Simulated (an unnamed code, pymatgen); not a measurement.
# Indexing a powder pattern

Radiation: X-rays of λ = 0.7749 Å. One phase. It contains Br, Zn and P.

Simulated with pymatgen: kinematic powder X-ray diffraction, neutral independent atoms without anomalous dispersion, Lorentz-polarisation factor of an unpolarised beam without monochromator; isotropic B of 0.83 Å² (Br), 0.92 Å² (Zn) and 1.04 Å² (P). In this Laue class inequivalent planes fall at the same angle; a line is named by one strong member, which may differ between radiations. Listed are lines of intensity 0.1 or more between 1° and 40°, the first 28.

2θ in degrees (relative intensity): 7.083 (0.6), 13.843 (15), 14.193 (0.4), 14.439 (1.5), 16.617 (100), 18.083 (32), 21.359 (11), 21.525 (4.2), 23.431 (19), 23.736 (42), 27.500 (3.6), 27.580 (2.2), 27.762 (0.3), 27.893 (0.2), 28.610 (0.9), 29.114 (18), 29.633 (2.4), 30.001 (6.5), 32.142 (17), 32.256 (1.0), 33.597 (5.6), 34.054 (6.6), 35.980 (0.2), 36.330 (4.5), 36.638 (1.4), 36.699 (1.6), 37.504 (2.1), 37.902 (13)

Find the lattice, the cell and the symmetry.

The lines index on hexagonal axes, where 1/d² = 4(h² + hk + k²)/(3a²) + l²/c². Least squares over the listed lines gives 4/(3a²) = 0.093913 and 1/c² = 0.002824 Å⁻².

```
2θ (°)  1/d² obs     hkl  1/d² calc
 7.083   0.02542     003    0.02542
13.843   0.09674     101    0.09674
14.193   0.10167     006    0.10167
14.439   0.10521     012    0.10521
16.617   0.13910     104    0.13910
18.083   0.16451     015    0.16452
21.359   0.22877     009    0.22876
21.525   0.23229     107    0.23230
23.431   0.27465     018    0.27466
23.736   0.28175     110    0.28174
27.500   0.37634  1 0 10    0.37633
27.580   0.37849     021    0.37847
27.762   0.38340     116    0.38341
27.893   0.38695     202    0.38695
```

(The table shows the first 14 lines; the rest index alike.) Cell: a = 3.7680 Å, c = 18.8173 Å; volume 231.4 Å³.

All indices obey -h+k+l=3n, so the lattice is rhombohedrally centred (R). The space group sets no further condition on zones or rows. Absences alone leave R3, R-3, R32, R3m and R-3m; intensities must choose among them.

The lines alone don't give the cell's content. In the model, 3 formula units of Zn2PBr fill the cell, 19.3 Å³ a site, density 5.20 g/cm³.

The pattern was computed from this structure, Zn2PBr, R-3m (no. 166):

| site | atom | x | y | z |
| --- | --- | --- | --- | --- |
| 3a | Br | 0 | 0 | 0 |
| 6c | Zn | 0 | 0 | 0.7731 |
| 3b | P | 2/3 | 1/3 | 5/6 |

A made-up structure: cell and coordinates come from a r2SCAN relaxation of a made-up starting structure.

Run times and hardware (Zn2PBr), all on 4 threads of Intel Xeon Platinum 8375C at 2.90GHz (Ice Lake), shared host:

| program | run | level | atoms | k-mesh | cutoff | wall time |
| --- | --- | --- | --- | --- | --- | --- |
| pymatgen | X-ray powder pattern | – | – | – | – | 1.3 s |
| unnamed code | cell relaxation | r2SCAN | 4 | 8×8×8 | 500 eV | 16 s |

[Logs are printed without paths, hosts, clocks, repeated set-up lines and the standing remarks that a program may print on its own settings, such as how far it seeks lower states.]

[A formula made up here can match a known compound.]
